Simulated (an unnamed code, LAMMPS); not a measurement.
# How settings change the result for glassy 85GeO2-15Li2O (mol %) (78 atoms), part 5 of 5

Aim: see how far forces, energy, pressure and gap of glassy 85GeO2-15Li2O (mol %) (78 atoms) move when the settings change, and what each change costs. A setting counts as converged where the r.m.s. difference of forces stays under 1 % of the r.m.s. force.

unnamed code; Kohn-Sham DFT, PBE, PAW (set soft_2), plane waves.

The cell: 22 Ge, 8 Li and 48 O. The quench rate of 30 K/ps is many orders above laboratory rates. The starting topology of bonds comes from the classical model. Only the Γ point is sampled in the main run, in a cell whose shortest periodic width is 10 Å.

So far, gap on the k-mesh (eV): step 13 (the reference in detail) 1.46. Also density (g/cm³): step 13 3.58.

**14. Local order**

Bonds and neighbours are counted at the geometry of the runs.

Density 3.58 g/cm³, 14.40 Å³ an atom.

g(r), total and by pair (bins of 0.2 Å):

| r (Å) | total | O-O | O-Ge | O-Li | Ge-Ge | Ge-Li | Li-Li |
| --- | --- | --- | --- | --- | --- | --- | --- |
| 1.60 | 0.79 | 0.00 | 2.26 | 0.00 | 0.00 | 0.00 | 0.00 |
| 1.80 | 3.51 | 0.00 | 9.77 | 0.99 | 0.00 | 0.00 | 0.00 |
| 2.00 | 0.74 | 0.00 | 0.56 | 4.37 | 0.00 | 0.00 | 0.00 |
| 2.20 | 0.28 | 0.00 | 0.00 | 1.75 | 0.00 | 0.00 | 5.77 |
| 2.40 | 0.12 | 0.13 | 0.00 | 0.61 | 0.00 | 0.00 | 0.00 |
| 2.60 | 0.84 | 1.74 | 0.07 | 0.16 | 0.00 | 0.77 | 8.45 |
| 2.80 | 1.64 | 3.74 | 0.00 | 1.03 | 0.00 | 1.59 | 0.00 |
| 3.00 | 0.86 | 1.58 | 0.23 | 0.39 | 0.20 | 0.83 | 6.21 |
| 3.20 | 0.73 | 0.80 | 0.16 | 0.46 | 2.12 | 2.47 | 0.00 |
| 3.40 | 1.04 | 0.88 | 0.36 | 0.70 | 4.49 | 2.19 | 1.23 |
| 3.60 | 0.81 | 0.51 | 1.04 | 0.81 | 0.44 | 1.57 | 2.21 |
| 3.80 | 0.87 | 0.72 | 1.06 | 1.21 | 0.39 | 0.71 | 0.00 |
| 4.00 | 1.06 | 0.68 | 1.54 | 1.68 | 0.35 | 0.32 | 0.84 |
| 4.20 | 1.27 | 0.75 | 2.04 | 1.64 | 0.41 | 0.57 | 0.82 |
| 4.40 | 1.21 | 0.78 | 1.86 | 1.09 | 1.05 | 0.80 | 0.71 |
| 4.60 | 1.13 | 0.89 | 1.36 | 1.11 | 1.48 | 0.85 | 1.35 |
| 4.80 | 1.01 | 0.98 | 0.92 | 1.41 | 1.20 | 0.78 | 0.00 |
| 5.00 | 0.87 | 1.05 | 0.71 | 0.74 | 1.03 | 0.70 | 0.56 |

Bonds by pair of elements; cutoffs follow the first minimum of g(r), held within bounds set by covalent radii, and pairs that aren't listed don't count as bonded:

```csv
pair A-B,cutoff (Å),bonds,mean length (Å),spread (Å),shortest (Å),B about A,A about B
O-Ge,2.27,91,1.75,0.066,1.66,1.90,4.14
O-Li,2.58,28,2.07,0.145,1.88,0.583,3.5
```

How many atoms have how many bonded neighbours:

```csv
element,mean,2,3,4,5,6
Ge,4.14,0,0,20,1,1
Li,3.5,1,2,5,0,0
O,2.48,31,13,2,2,0
```

Bond angles, per cent of each kind in bins of 5°:

```csv
angle (°),O-Ge-O,Ge-O-Ge,Ge-O-Li,O-Li-O,Li-O-Li
60–65,0.0,0.0,0.0,0.0,5.6
65–70,0.0,0.0,0.0,2.7,22.2
70–75,0.0,0.0,2.4,8.1,11.1
75–80,0.0,0.0,4.9,5.4,5.6
80–85,2.8,0.0,7.3,5.4,11.1
85–90,1.4,0.0,4.9,2.7,0.0
90–95,8.3,0.0,2.4,5.4,0.0
95–100,11.7,0.0,12.2,10.8,5.6
100–105,16.6,0.0,4.9,8.1,11.1
105–110,19.3,0.0,9.8,10.8,5.6
110–115,17.9,0.0,9.8,8.1,0.0
115–120,9.0,0.0,9.8,13.5,11.1
120–125,4.1,4.7,4.9,2.7,5.6
125–130,4.8,2.3,2.4,2.7,0.0
130–135,0.7,4.7,7.3,0.0,0.0
135–140,0.7,9.3,9.8,2.7,5.6
140–145,0.0,25.6,2.4,2.7,0.0
145–150,0.0,11.6,2.4,2.7,0.0
150–155,0.0,9.3,2.4,0.0,0.0
155–160,0.0,11.6,0.0,5.4,0.0
160–165,0.0,9.3,0.0,0.0,0.0
165–170,0.7,9.3,0.0,0.0,0.0
170–175,1.4,2.3,0.0,0.0,0.0
175–180,0.7,0.0,0.0,0.0,0.0
```

Bond angles (no mean is given where the spread exceeds 20°):

```csv
angle,count,mean (°),spread (°)
O-Ge-O,145,109,14.7
Ge-O-Ge,43,148,12.5
Ge-O-Li,41,-,-
O-Li-O,37,-,-
Li-O-Li,18,-,-
```

Oxygen atoms by the number of network formers (Si, P, Ge, B, Al, As, Ga) bound to them:

```
network formers bound to O  O atoms  per cent
                         0        0         0
                         1        5      10.4
                         2       43      89.6
```

Network units: each former by its oxygen neighbours and how many of them bridge to another former:

```
former  O neighbours  bridging O  atoms
    Ge             4           3      4
    Ge             4           4     16
    Ge             5           5      1
    Ge             6           5      1
```

Bond length by coordination (bonds to H left out):

```
element  coordination  atoms  mean bond length (Å)
     Ge             4     20                  1.73
     Ge             5      1                  1.83
     Ge             6      1                  1.92
     Li             2      1                  1.92
     Li             3      2                  2.02
     Li             4      5                  2.10
      O             2     31                  1.74
      O             3     13                  1.90
      O             4      2                  1.92
      O             5      2                  2.01
```

Rings of the network by King's shortest-path rule, up to 12 atoms, one path for each pair of neighbours; H, halogens, alkali and alkaline-earth atoms are left out, and the last column divides by all other atoms, bonded or not:

```
ring size (atoms)  rings  per network atom
                6      1             0.014
                8      4             0.057
               10      3             0.043
               12     11             0.157
```

First main peaks of g(r), for some of the pairs, lie near 2.8 Å (O-O), 1.7 Å (O-Ge), 2.0 Å (O-Li) and 3.4 Å (Ge-Ge). By these cutoffs 91 % of Ge atoms have 4, 62 % of Li atoms have 4 and 65 % of O atoms have 2 bonded neighbours. The O-Ge-O angle averages 109° with a spread of 15°. 90 % of the oxygens bridge two formers (Ge) and 10 % are non-bridging. The commonest Ge unit has 4 oxygens, 4 of them shared with other formers (16 of 22 atoms). Rings of 12 atoms are the most common (58 % of those counted); sizes run from 6 to 12, where the search stops.

The surroundings of Ge10, which has 6 bonded neighbours where the commonest count for Ge is 4, nearest first, numbered as they follow in the input and with coordinates relative to it.

| atom | x | y | z | distance (Å) | bonds | intrinsic-atomic-orbital charge (e) | Fx | Fy | Fz (eV/Å) |
| --- | --- | --- | --- | --- | --- | --- | --- | --- | --- |
| Ge10 | 0.00 | 0.00 | 0.00 | 0.00 | 6 | 1.44 | -1.53 | -1.55 | -1.38 |
| O50 | -0.19 | 0.90 | -1.61 | 1.86 | 4 | -0.90 | 0.29 | -0.39 | -1.14 |
| O71 | -0.11 | -0.98 | 1.58 | 1.86 | 3 | -0.82 | 0.80 | 0.44 | 1.43 |
| O38 | -1.36 | 1.09 | 0.79 | 1.91 | 3 | -0.87 | 0.98 | -0.05 | 1.03 |
| O68 | -1.25 | -1.23 | -0.86 | 1.95 | 5 | -1.21 | 0.52 | -0.60 | -0.71 |
| O34 | 1.46 | 1.13 | 0.67 | 1.96 | 3 | -0.87 | -2.27 | -1.42 | 1.15 |
| O54 | 1.40 | -1.22 | -0.72 | 1.99 | 3 | -0.88 | -0.81 | 1.28 | -1.50 |
| Li23 | 0.25 | 1.29 | 2.19 | 2.56 | 4 | 0.81 | -0.68 | 0.08 | 0.10 |
| Li28 | 0.19 | -1.08 | -2.35 | 2.59 | 4 | 0.80 | 0.20 | 0.96 | 0.18 |

The column of bonds counts only the pairs O-Ge within 2.27 Å, O-Li within 2.58 Å; other neighbours, such as metal atoms beside each other in a compound, aren't counted, and periodic images can show an atom twice.

**15. Summary of results**

| Item | Value |
| --- | --- |
| free energy per atom | -1581.5646 eV/atom |
| pressure | 5.254 GPa |
| r.m.s. force component | 1.105 eV/Å |
| gap (highest filled to lowest empty level) | 1.46 eV |
| wall time of the 9 DFT runs | 12 min |

Tightening the reference moves its forces by 0.16 % with a cutoff of 600 eV, 0.94 % with the k-mesh 2×2×2 and 0.0014 % with the preset high at the same cutoff, within the tolerance. Of the other numerical variants, cutoff 350 eV (1.4 %) lies over 1 %. Among the changes of functional, dispersion, potentials or spin set against this reference that can be judged, functional HSE06 moves the forces most, by 202 meV/Å r.m.s. (18 %). Left aside here: spin polarised (0.022 meV/Å). The gap changes by +1.71 eV with HSE06.

In the run with charge +1 (smearing 0.025 eV, spin polarised): the cell holds a total moment of 0.982 μB. In the reference run: the highest filled and lowest empty levels differ by 1.46 eV (at Γ alone); a semilocal functional tends to put such gaps too low. In a disordered cell it changes from sample to sample, and tail or defect levels can set it. By these cutoffs 91 % of Ge atoms have 4, 62 % of Li atoms have 4 and 65 % of O atoms have 2 bonded neighbours. 90 % of the oxygens bridge two formers (Ge) and 10 % are non-bridging.

What to keep in mind: The force components of 1.1 eV/Å r.m.s. come partly from thermal motion and partly from the difference between the classical potential and DFT. The pressure of 5.3 GPa is that of one thermal frame, in which the classical model's bond lengths enter as well as the volume, without the kinetic term. Charged cells carry a uniform neutralising background, with no correction for images.

Measured cost of this study's runs, whether or not they are used above (Li4Ge11O24, 78 atoms), on shared hosts:

| program | run | level | charge | k-mesh | cutoff | hardware | runs | wall time |
| --- | --- | --- | --- | --- | --- | --- | --- | --- |
| unnamed code | SCF and DOS | PBE | 0 | 1×1×1 | 420 eV | 4 threads of Arm Neoverse V1 | 2 | 20 to 22 s each |
| unnamed code | SCF and DOS | HSE06 | 0 | 1×1×1 | 420 eV | 4 threads of Arm Neoverse V1 | 1 | 5.5 min |
| unnamed code | SCF and DOS | PBE | 0 | 2×2×2 | 420 eV | 4 threads of Arm Neoverse V1 | 1 | 2.8 min |
| unnamed code | SCF and DOS | PBE | 0 | 1×1×1 | 600 eV | 4 threads of Arm Neoverse V1 | 1 | 28 s |
| unnamed code | SCF and DOS | BLYP | 0 | 1×1×1 | 420 eV | 4 threads of Arm Neoverse V1 | 1 | 19 s |
| unnamed code | SCF and DOS | PBE, spin-polarised | +1 | 1×1×1 | 420 eV | 4 threads of Arm Neoverse V1 | 1 | 88 s |
| unnamed code | SCF and DOS | PBE, spin-polarised | 0 | 1×1×1 | 420 eV | 4 threads of Arm Neoverse V1 | 1 | 23 s |
| unnamed code | SCF and DOS | PBE | 0 | 1×1×1 | 350 eV | 4 threads of Arm Neoverse V1 | 1 | 14 s |

[Logs are printed without paths, hosts, clocks, repeated set-up lines and the standing remarks that a program may print on its own settings, such as how far it seeks lower states.]

[Hosts, paths, dates, database ids (printed as entryN), source tags and the programs' standing remarks are cut or masked in the printed files.]
